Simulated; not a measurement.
## tetragonal SnO monolayer: dipole of the cell against applied field, fitted and tested on a withheld row

System: tetragonal SnO monolayer, 2 Sn and 2 O in the cell. Cell as run: a = 3.719, b = 3.719, c = 20.355 Å, angles 90.0, 90.0, 90.0°, 4 atoms. From the study “Tetragonal SnO monolayer in a perpendicular field”.

Method: plane-wave DFT, RPBE-D3(BJ), built-in PAW; response to a field along the normal, atoms held. Semilocal functionals give gaps that are too small, and excitons are not included. The field series itself is without spin-orbit coupling. RPBE with D3(BJ) overbinds, and the relaxed cell is some per cent too small.

The table, with one value held back:

| applied field (V/Å) | dipole of the cell (e·Å) |
| --- | --- |
| -0.2 | ? |
| -0.1 | -0.0374 |
| 0 | 0.0000 |
| 0.1 | 0.0374 |
| 0.2 | 0.0748 |
| 0.35 | 0.1312 |

Q: Choose a law, fit it, and give the withheld dipole of the cell (applied field = -0.2 V/Å).

**Law.** In a weak field the induced dipole is proportional to the field, so the points should lie on a straight line whose intercept is the permanent dipole. In symbols, p = c0 + c1 F, with dipole of the cell in e·Å.

**Fit.** Least squares on 5 rows: the means are 0.11 for F and 0.0412 for the value; the sums about the means are Sxx = 0.122 and Sxy = 0.0457. So c1 = Sxy/Sxx = 0.37459 and c0 = 0.0412 − c1 × 0.11 = -4.9180e-6.

| applied field (V/Å) | computed | fit | computed − fit |
| --- | --- | --- | --- |
| -0.1 | -0.0374 | -0.03746 | 0.00006 |
| 0 | 0.0000 | 0.00000 | 0.00000 |
| 0.1 | 0.0374 | 0.03745 | -0.00005 |
| 0.2 | 0.0748 | 0.07491 | -0.00011 |
| 0.35 | 0.1312 | 0.13110 | 0.00010 |

The slope, 0.375 e Å²/V, is the response of the cell; times 14.40 eV Å it is a polarisability volume α of 5.39 Å³. Over the cell's area of 13.83 Å², 4πα/A = 4.9 Å, which in a slab model is d (1 − 1/ε).

**Prediction.** At applied field = -0.2 V/Å the law predicts -0.07492 e·Å. The computed value is -0.0748 e·Å, 0.00012 above the prediction (0.2 % of it). The row lies beyond the fitted rows, so this is an extrapolation. The miss is 1.6 times the rms residual of the fit, 0.00008.

Measured cost of this study's runs, whether or not they are used above (RPBE-D3(BJ), SnO, 4 atoms, k-mesh 12×12×1, cutoff 420 eV), all on 2 threads of Arm Neoverse N1, shared host:

| run | runs | wall time |
| --- | --- | --- |
| SCF, bands and DOS | 2 | 62 to 66 s each |
| SCF and bands | 4 | 40 to 42 s each |

[Hosts, paths, dates, database ids (printed as entryN), source tags and the programs' standing remarks are cut or masked in the printed files.]

[Maps of the electrostatic potential energy from the program leave out the sawtooth potential of an applied field or a dipole correction, so their vacuum need not be flat; planar profiles and work functions include it.]
